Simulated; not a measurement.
# Liquid aqueous KCl at 333 K (171 atoms): cost and accuracy of settings, part 2 of 3

One fixed geometry of liquid aqueous KCl at 333 K (171 atoms) is solved on a ladder of settings. A setting counts as converged where the r.m.s. difference of forces stays under 1 % of the r.m.s. force.

Kohn-Sham DFT, PBE, PAW (set soft_2), plane waves.

The cell: 53 O, 106 H, 6 K and 6 Cl. The network of contacts between molecules at the start is that of the classical potential that made the cell. The functional has no dispersion term. Only the Γ point is sampled in the main run, in a cell whose shortest periodic width is 12 Å.

So far. Step 3 (JTH PAW set (1380 eV)): Forces differ from the reference by 26 meV/Å r.m.s., 4.9 % of their size; the pressure by +0.13 GPa and the gap by -0.014 eV. It took 3.3 min and 12 cycles; the reference's time can't be set against it, since the two runs asked for unlike analyses. Step 4 (K-mesh 2×2×2): Forces differ from the reference by 0.70 meV/Å r.m.s., 0.13 % of their size, well within a tolerance of 1 %; the energy by -0.100 meV/atom.

### 5. Functional RPBE

This functional strengthens the gradient correction of exchange, which tends to weaken binding against PBE.

This step: Kohn-Sham DFT, RPBE, PAW (set soft_2), plane waves.

File input.yaml:

```yaml
crystal:
  lattice:
    - [12.48006, 0.0, 0.0]
    - [0.0, 12.48006, 0.0]
    - [0.0, 0.0, 12.48006]
  atoms:
    [... the 171 atom lines of step 2 ...]
kpoints:
  mp_grid: { grid: [1, 1, 1] }
hamiltonian:
  xc: rpbe
scf:
  occupations: { method: fixed }
output:
  forces: true
  stress: true
  populations: true
  dos:
    method: { smearing: { sigma: 0.15 } }
    de: 0.1
    projected: { site_lists: { Cl: [Cl], H: [H], K: [K], O: [O] } }
  eigenvalues: true
```

Launch:

```bash
> dft run input.yaml --threads 8 --pin off --max-ram 15872MiB --backend cpu --events-out ev --progress --plain --runs-dir out
```

Numbers of over 12 decimals in the logs are rounded to 6 here.

Output:

```text
[...]
Crystal: 171 atoms, lattice volume = 1943.793 Å³
Basis set: ecut = 420 eV, 37993 PW (Γ), exchange–correlation on 180×180×180 points (8 copies of the dense FFT grid, shifted against one another)
Bands: 431, of which v1, the nominal top of the filled ones, is band 260 counted from 1 (259 counted from 0)
Symmetry: 1 space group operations
[...]
k-points: 1
[...]
SCF iter   1: F=—  HF=-47657.358580 eV  |F-HF|=—  |Δ(HF+E_count)|=         —  Δρ=4.38e-3  dr2=2.98e-1  ethr=1.77e-3  ⟨swp⟩=5.0  Hψ=1537  notcnv=0  defer=168
[...]
SCF iter   8: F=—  HF=-47657.167679 eV  |F-HF|=—  |Δ(HF+E_count)|=   2.36e-7  Δρ=3.11e-6  dr2=1.55e-7  ethr=1.95e-10  ⟨swp⟩=2.0  Hψ=512  notcnv=0  defer=169
SCF iter   9: F=-47657.167679 eV  HF=-47657.167679 eV  |F-HF|=1.46e-8  |Δ(HF+E_count)|=   1.46e-8  Δρ=1.22e-6  dr2=2.35e-8  ethr=1.92e-11  ⟨swp⟩=19.0  Hψ=3276  notcnv=0
SCF 1 converged in 9 iterations: F = -47657.167679 eV  dr2 = 2.35e-8
[...]
SCF converged after 9 iterations
Free energy (F): -47657.167679 eV
[...]
Internal energy: -47657.167679 eV  (E = F + TS)
E sigma→0 (E₀):  -47657.167679 eV
Fermi energy:    -1.175024 eV
[...]
Σ components = -47657.167679   (vs F -47657.167679, Δ=0.00e0)
--- Forces (eV/Å), atoms counted from 1 ---
  atom   1  O     -0.28574173     0.43829393    -0.45290414
  atom   2  H     -0.58043231     0.03271187    -0.59782024
  atom   3  H      0.51746442    -0.13400510     0.49310444
  atom   4  O      0.07449488    -0.60142052     0.48902185
[...]
atom 171  Cl     0.25286887     0.23007211     0.17392347
  max |Σ_I F_I| component: 3.91e-5 eV/Å
--- Stress (GPa, compression-positive) ---
       -0.558061      -0.111905      -0.075160
       -0.111905      -0.505229      -0.150395
       -0.075160      -0.150395      -0.095098
  P = ⅓ Tr σ = -0.3861 GPa (-3.861 kbar)
--- Band table (eV) ---
[...]
--- Löwdin populations: 171 sites ---
  site symbol       q [e]
     0      O      6.7292
     1      H      0.6551
     2      H      0.6378
[...]
170     Cl      7.6486
  spilling = 0.009677 (of n_electrons = 520.000000)
```

Wall time 19 s (8 threads of Arm Neoverse V1, shared host); peak memory 2.7 GiB.

Forces differ from the reference by 62 meV/Å r.m.s., 12 % of their size; the pressure by +1.2 GPa and the gap by +0.20 eV.

### 6. RPW86 exchange with PBE correlation+rVV10

The model changes to rPW86 exchange with PBE correlation+rVV10: the semilocal functional is swapped along with the treatment of dispersion, so the differences belong to both.

This step: Kohn-Sham DFT, rPW86 exchange with PBE correlation+rVV10, PAW (set soft_2), plane waves.

Edit input.yaml of step 5 so:

```diff
@@ -10,3 +10,4 @@
 hamiltonian:
-  xc: rpbe
+  xc: { exchange: rpw86, correlation: pbe }
+  dispersion: rvv10
 scf:
@@ -18,3 +19,3 @@
   dos:
-    method: { smearing: { sigma: 0.15 } }
+    method: { smearing: { sigma: 0.08 } }
     de: 0.1
```

Output:

```text
[...]
Crystal: 171 atoms, lattice volume = 1943.793 Å³
Basis set: ecut = 420 eV, 37993 PW (Γ), exchange–correlation on 192×192×192 points (8 copies of the dense FFT grid, shifted against one another)
Bands: 431, of which v1, the nominal top of the filled ones, is band 260 counted from 1 (259 counted from 0)
Symmetry: 1 space group operations
[...]
k-points: 1
[...]
rVV10 density: all electrons in the spheres
[...]
SCF iter   1: F=—  HF=-47955.878204 eV  |F-HF|=—  |Δ(HF+E_count)|=         —  Δρ=5.77e-3  dr2=3.36e-1  ethr=1.77e-3  ⟨swp⟩=5.0  Hψ=1531  notcnv=0  defer=169
[...]
SCF iter   8: F=—  HF=-47955.797525 eV  |F-HF|=—  |Δ(HF+E_count)|=   1.42e-6  Δρ=5.06e-6  dr2=4.18e-7  ethr=3.20e-10  ⟨swp⟩=2.0  Hψ=520  notcnv=0  defer=165
SCF iter   9: F=-47955.797525 eV  HF=-47955.797525 eV  |F-HF|=2.85e-8  |Δ(HF+E_count)|=   1.12e-7  Δρ=1.44e-6  dr2=4.15e-8  ethr=1.92e-11  ⟨swp⟩=18.0  Hψ=3418  notcnv=0
SCF 1 converged in 9 iterations: F = -47955.797525 eV  dr2 = 4.15e-8
[...]
SCF converged after 9 iterations
Free energy (F): -47955.797525 eV
[...]
Internal energy: -47955.797525 eV  (E = F + TS)
E sigma→0 (E₀):  -47955.797525 eV
Fermi energy:    -1.428879 eV
[...]
Σ components = -47955.797525   (vs F -47955.797525, Δ=0.00e0)
--- Forces (eV/Å), atoms counted from 1 ---
  atom   1  O     -0.17368392     0.50618653    -0.47010073
  atom   2  H     -0.53440045     0.01334623    -0.54244731
  atom   3  H      0.40690021    -0.11167234     0.43215609
  atom   4  O      0.16081915    -0.49787062     0.56009104
[...]
atom 171  Cl     0.23611862     0.18521296     0.14399566
  max |Σ_I F_I| component: 8.41e-5 eV/Å
--- Stress (GPa, compression-positive) ---
       -2.266770      -0.082592      -0.080198
       -0.082592      -2.275437      -0.187153
       -0.080198      -0.187153      -1.829960
  P = ⅓ Tr σ = -2.1241 GPa (-21.241 kbar)
--- Band table (eV) ---
[...]
--- Löwdin populations: 171 sites ---
  site symbol       q [e]
     0      O      6.7244
     1      H      0.6565
     2      H      0.6403
[...]
170     Cl      7.6186
  spilling = 0.009589 (of n_electrons = 520.000000)
```

Elapsed: 27 s, on 8 threads; peak memory 3.2 GiB.

Keys that differ from the reference: hamiltonian.dispersion = "rvv10", hamiltonian.xc removed, hamiltonian.xc.correlation = "pbe" and hamiltonian.xc.exchange = "rpw86".

Forces differ from the reference by 55 meV/Å r.m.s., 10 % of their size; the pressure by -0.58 GPa and the gap by -0.30 eV.

### 7. Cutoff 600 eV

A higher cutoff tests whether the basis of the reference is converged. It goes from 420 to 600 eV.

This step: Kohn-Sham DFT, PBE, PAW (set soft_2), plane waves.

input.yaml, the sections that differ from step 6:

```yaml
hamiltonian:
  xc: pbe
output:
  forces: true
  stress: true
  populations: intrinsic
  dos:
    method: { smearing: { sigma: 0.15 } }
    de: 0.1
    projected: { site_lists: { Cl: [Cl], H: [H], K: [K], O: [O] } }
  eigenvalues: true
basis:
  ecutwfc: "600 eV"
# crystal, kpoints, scf: as in step 6
```

Output:

```text
[...]
Crystal: 171 atoms, lattice volume = 1943.793 Å³
Basis set: ecut = 600 eV, 64973 PW (Γ), exchange–correlation on 200×200×200 points (8 copies of the dense FFT grid, shifted against one another)
Bands: 431, of which v1, the nominal top of the filled ones, is band 260 counted from 1 (259 counted from 0)
Symmetry: 1 space group operations
[...]
k-points: 1
[...]
SCF iter   1: F=—  HF=-47503.481480 eV  |F-HF|=—  |Δ(HF+E_count)|=         —  Δρ=2.80e-3  dr2=1.60e-1  ethr=1.77e-3  ⟨swp⟩=5.0  Hψ=1537  notcnv=0  defer=168
[...]
SCF iter   8: F=—  HF=-47503.374847 eV  |F-HF|=—  |Δ(HF+E_count)|=   5.98e-7  Δρ=3.42e-6  dr2=1.95e-7  ethr=1.55e-10  ⟨swp⟩=2.0  Hψ=516  notcnv=0  defer=168
SCF iter   9: F=-47503.374847 eV  HF=-47503.374847 eV  |F-HF|=1.37e-9  |Δ(HF+E_count)|=   4.55e-9  Δρ=9.80e-7  dr2=1.66e-8  ethr=1.92e-11  ⟨swp⟩=19.0  Hψ=3260  notcnv=0
SCF 1 converged in 9 iterations: F = -47503.374847 eV  dr2 = 1.66e-8
[...]
SCF converged after 9 iterations
Free energy (F): -47503.374847 eV
[...]
Internal energy: -47503.374847 eV  (E = F + TS)
E sigma→0 (E₀):  -47503.374847 eV
Fermi energy:    -1.286004 eV
[...]
Σ components = -47503.374847   (vs F -47503.374847, Δ=0.00e0)
--- Forces (eV/Å), atoms counted from 1 ---
  atom   1  O     -0.20956102     0.43634747    -0.48602304
  atom   2  H     -0.53203580     0.01589112    -0.54473885
  atom   3  H      0.44321099    -0.14093129     0.46130301
  atom   4  O      0.10328610    -0.54232074     0.53261725
[...]
atom 171  Cl     0.23158999     0.20321134     0.18133872
  max |Σ_I F_I| component: 1.58e-5 eV/Å
--- Stress (GPa, compression-positive) ---
       -1.787924      -0.128553      -0.093205
       -0.128553      -1.656547      -0.169649
       -0.093205      -0.169649      -1.335226
  P = ⅓ Tr σ = -1.5932 GPa (-15.932 kbar)
--- Band table (eV) ---
[...]
--- intrinsic populations: 171 sites ---
  site symbol       q [e]
     0      O      6.8057
     1      H      0.6638
     2      H      0.6465
[...]
170     Cl      7.6670
  spilling = -0.000000 (of n_electrons = 520.000000)
```

Elapsed: 29 s, on 8 threads; peak memory 4.1 GiB.

Forces differ from the reference by 8.3 meV/Å r.m.s., 1.6 % of their size, over a tolerance of 1 %; the energy by -4.4 meV/atom and the pressure by -0.048 GPa. This is the tighter run, so the reference isn't converged in this setting (nor is this run shown to be).

### 8. Support functions low

With localised support functions most steps grow linearly with size, though the diagonalisation grows faster unless the density matrix is cut; this run measures error and cost at this size.

This step: Kohn-Sham DFT, PBE, PAW (set soft_2), localised support functions (low).

input.yaml, the sections that differ from step 7:

```yaml
scf:
  occupations: { method: fixed }
  eigensolver: { kind: { support_functions: { accuracy: low } } }
  max_iter: 150
output:
  forces: true
  stress: true
  populations: true
  dos:
    method: { smearing: { sigma: 0.08 } }
    de: 0.1
    projected: { site_lists: { Cl: [Cl], H: [H], K: [K], O: [O] } }
  eigenvalues: true
# crystal, kpoints, hamiltonian: as in step 7
# basis: removed
```

Output:

```text
Warning: scf.eigensolver.kind.support_functions: disabling space-group detection — the functions' gradient is summed over unrotated k-points, so no spatial operation reduces the k-mesh or symmetrises the density; time reversal is kept, so that k and −k are solved as one point where they differ and the mesh holds both, and exact exchange and, on two spinor components, a DFT+U term hold to it where the run has them: [...]
settings of this run that can trade accuracy for cost: scf.eigensolver.kind.support_functions; scf.eigensolver.kind.support_functions.accuracy: low [...]
[...]
Crystal: 171 atoms, lattice volume = 1943.793 Å³
Basis set: ecut = 420 eV, 37993 PW (Γ), exchange–correlation on 180×180×180 points (8 copies of the dense FFT grid, shifted against one another)
Bands: 312, of which v1, the nominal top of the filled ones, is band 260 counted from 1 (259 counted from 0)
Symmetry: 1 space group operations
k-points: 1
[...]
SCF iter   1: F=—  HF=-47503.867405 eV  |F-HF|=—  |Δ(HF+E_count)|=         —  Δρ=8.49e-2  dr2=1.32e2  ethr=1.00e-1
[...]
SCF iter  10: F=—  HF=-47503.524129 eV  |F-HF|=—  |Δ(HF+E_count)|=   5.11e-3  Δρ=7.13e-5  dr2=1.14e-4  ethr=8.48e-8  κ⁻¹=1.0e-5(r=7)
SCF iter  11: F=-47503.527833 eV  HF=-47503.527831 eV  |F-HF|=2.49e-6  |Δ(HF+E_count)|=   3.70e-3  Δρ=2.11e-5  dr2=1.78e-5  ethr=2.19e-8
SCF 1 converged in 11 iterations: F = -47503.561020 eV  dr2 = 1.78e-5
[...]
output.dos: on the support functions the solved levels are converged up to 7.471 eV from the Fermi level, so that the curves end at 6.947 eV, below the run's highest bands: a larger scf.n_extra_bands or scf.max_iter (beside forces or a stress its default or more) can extend them
SCF converged after 11 iterations
Stability not checked: this state was not tested for a lower state beside it, because the mixer in use, unlike msr1, does not test its closes by its own steps (another_mixer; see scf.mixing.algorithm and scf.lower_state_search)
Free energy (F): -47503.561020 eV
[...]
Internal energy: -47503.561020 eV  (E = F + TS)
E sigma→0 (E₀):  -47503.561020 eV
Fermi energy:    -1.285594 eV
[...]
Σ components = -47503.561020   (vs F -47503.561020, Δ=0.00e0)
--- Forces (eV/Å), atoms counted from 1 ---
  atom   1  O     -0.21173643     0.43121326    -0.48300820
  atom   2  H     -0.53474673     0.02034272    -0.55021488
  atom   3  H      0.44911706    -0.13889065     0.46316985
  atom   4  O      0.09934567    -0.54564943     0.52768735
[...]
atom 171  Cl     0.23198216     0.20330761     0.18203423
  max |Σ_I F_I| component: 7.92e-3 eV/Å
--- Stress (GPa, compression-positive) ---
       -1.808603      -0.130600      -0.093906
       -0.130599      -1.672336      -0.168786
       -0.093905      -0.168786      -1.353631
  P = ⅓ Tr σ = -1.6115 GPa (-16.115 kbar)
--- Band table (eV) ---
[...]
--- Löwdin populations: 171 sites ---
  site symbol       q [e]
     0      O      6.7291
     1      H      0.6555
     2      H      0.6384
[...]
170     Cl      7.6348
  spilling = 0.009574 (of n_electrons = 520.000000)
[...]
```

Wall time 82 s (8 threads); peak memory 3.5 GiB.

The program notes that the band table was not solved further than the SCF left it and it switched symmetry off.

Keys that differ from the reference: support_functions.accuracy = "low" and scf.max_iter = 150.

Forces differ from the reference by 12 meV/Å r.m.s., 2.3 % of their size, over a tolerance of 1 %; the energy by -5.4 meV/atom and the pressure by -0.066 GPa. It took 82 s and 11 cycles; the reference's time can't be set against it, since the two runs asked for unlike analyses.

### 9. With scf.n_extra_bands = 16

Changed here: scf.n_extra_bands = 16.

This step: Kohn-Sham DFT, PBE, PAW (set soft_2), plane waves.

input.yaml, the sections that differ from step 8:

```yaml
scf:
  occupations: { method: fixed }
  n_extra_bands: 16
output:
  forces: true
  stress: true
  populations: intrinsic
  dos:
    method: { smearing: { sigma: 0.08 } }
    de: 0.1
    projected: { site_lists: { Cl: [Cl], H: [H], K: [K], O: [O] } }
  eigenvalues: true
# crystal, kpoints, hamiltonian: as in step 8
```

Output:

```text
[...]
Crystal: 171 atoms, lattice volume = 1943.793 Å³
Basis set: ecut = 420 eV, 37993 PW (Γ), exchange–correlation on 180×180×180 points (8 copies of the dense FFT grid, shifted against one another)
Bands: 276, of which v1, the nominal top of the filled ones, is band 260 counted from 1 (259 counted from 0)
Symmetry: 1 space group operations
[...]
k-points: 1
[...]
SCF iter   1: F=—  HF=-47502.715851 eV  |F-HF|=—  |Δ(HF+E_count)|=         —  Δρ=2.64e-3  dr2=1.57e-1  ethr=1.77e-3  ⟨swp⟩=6.0  Hψ=1081  notcnv=0  defer=14
[...]
SCF iter   8: F=—  HF=-47502.630173 eV  |F-HF|=—  |Δ(HF+E_count)|=   8.57e-7  Δρ=6.09e-6  dr2=7.11e-7  ethr=7.88e-10  ⟨swp⟩=2.0  Hψ=520  notcnv=0  defer=14
SCF iter   9: F=-47502.630173 eV  HF=-47502.630173 eV  |F-HF|=1.98e-8  |Δ(HF+E_count)|=   5.03e-8  Δρ=1.95e-6  dr2=8.28e-8  ethr=1.92e-11  ⟨swp⟩=13.0  Hψ=1874  notcnv=0
SCF 1 converged in 9 iterations: F = -47502.630173 eV  dr2 = 8.28e-8
[...]
SCF converged after 9 iterations
Free energy (F): -47502.630173 eV
[...]
Internal energy: -47502.630173 eV  (E = F + TS)
E sigma→0 (E₀):  -47502.630173 eV
Fermi energy:    -1.285546 eV
[...]
Σ components = -47502.630173   (vs F -47502.630173, Δ=0.00e0)
--- Forces (eV/Å), atoms counted from 1 ---
  atom   1  O     -0.20252242     0.44896281    -0.49118033
  atom   2  H     -0.52678267     0.00791359    -0.53395812
  atom   3  H      0.42935452    -0.14457269     0.45730756
  atom   4  O      0.11487079    -0.53455061     0.54526596
[...]
atom 171  Cl     0.23163012     0.20321272     0.18122788
  max |Σ_I F_I| component: 4.19e-5 eV/Å
--- Stress (GPa, compression-positive) ---
       -1.735560      -0.125799      -0.093135
       -0.125799      -1.614651      -0.170532
       -0.093135      -0.170532      -1.286283
  P = ⅓ Tr σ = -1.5455 GPa (-15.455 kbar)
--- Band table (eV) ---
[...]
--- intrinsic populations: 171 sites ---
  site symbol       q [e]
     0      O      6.8061
     1      H      0.6636
     2      H      0.6464
[...]
170     Cl      7.6669
  spilling = 0.000000 (of n_electrons = 520.000000)
```

The job ended after 14 s (8 threads; peak memory 2.1 GiB; 1.8 min of CPU time).

Forces differ from the reference by 0.019 meV/Å r.m.s., 0.0035 % of their size, well within a tolerance of 1 %.

### 10. All settings compared

Each row is set against the plane-wave reference (Kohn-Sham DFT, PBE, PAW (set soft_2), plane waves; r.m.s. force component 0.527 eV/Å). Energies are set beside the reference only for runs with its functional, potentials and electron count. The program adds a Pulay correction for the finite basis to its stress, so pressure follows the cutoff otherwise than in a code without one. Times are for 8 threads of Arm Neoverse V1, shared host. The reference's time includes ELF and grids, which some other runs skip.

```tsv
run	Δ force, r.m.s. (meV/Å)	share of r.m.s. force (%)	Δ energy (meV/atom)	Δ pressure (GPa)	Δ gap (eV)	cycles	time	host memory (GiB)
reference	-	-	-	-	-	9	24 s	2.7
JTH PAW set (1380 eV)	25.6	4.85	-	0.129	-0.0139	12	3.3 min	15
k-mesh 2×2×2	0.703	0.133	-0.0995	-0.0037	-6.0e-4	9	3.6 min	12
functional RPBE	62.3	11.8	-	1.16	0.203	9	19 s	2.7
rPW86 exchange with PBE correlation+rVV10	54.6	10.4	-	-0.579	-0.304	9	27 s	3.2
cutoff 600 eV	8.32	1.58	-4.35	-0.0478	6.0e-4	9	29 s	4.1
support functions low	12.2	2.31	-5.44	-0.0661	-2.0e-4	11	82 s	3.5
scf.n_extra_bands = 16	0.019	0.0035	0	0	1.0e-4	9	14 s	2.1
```

(Part 2 of 3 ends here.)

[Logs are printed without paths, hosts, clocks, repeated set-up lines and the standing remarks that a program may print on its own settings, such as how far it seeks lower states.]

[Hosts, paths, dates, database ids (printed as entryN), source tags and the programs' standing remarks are cut or masked in the printed files.]
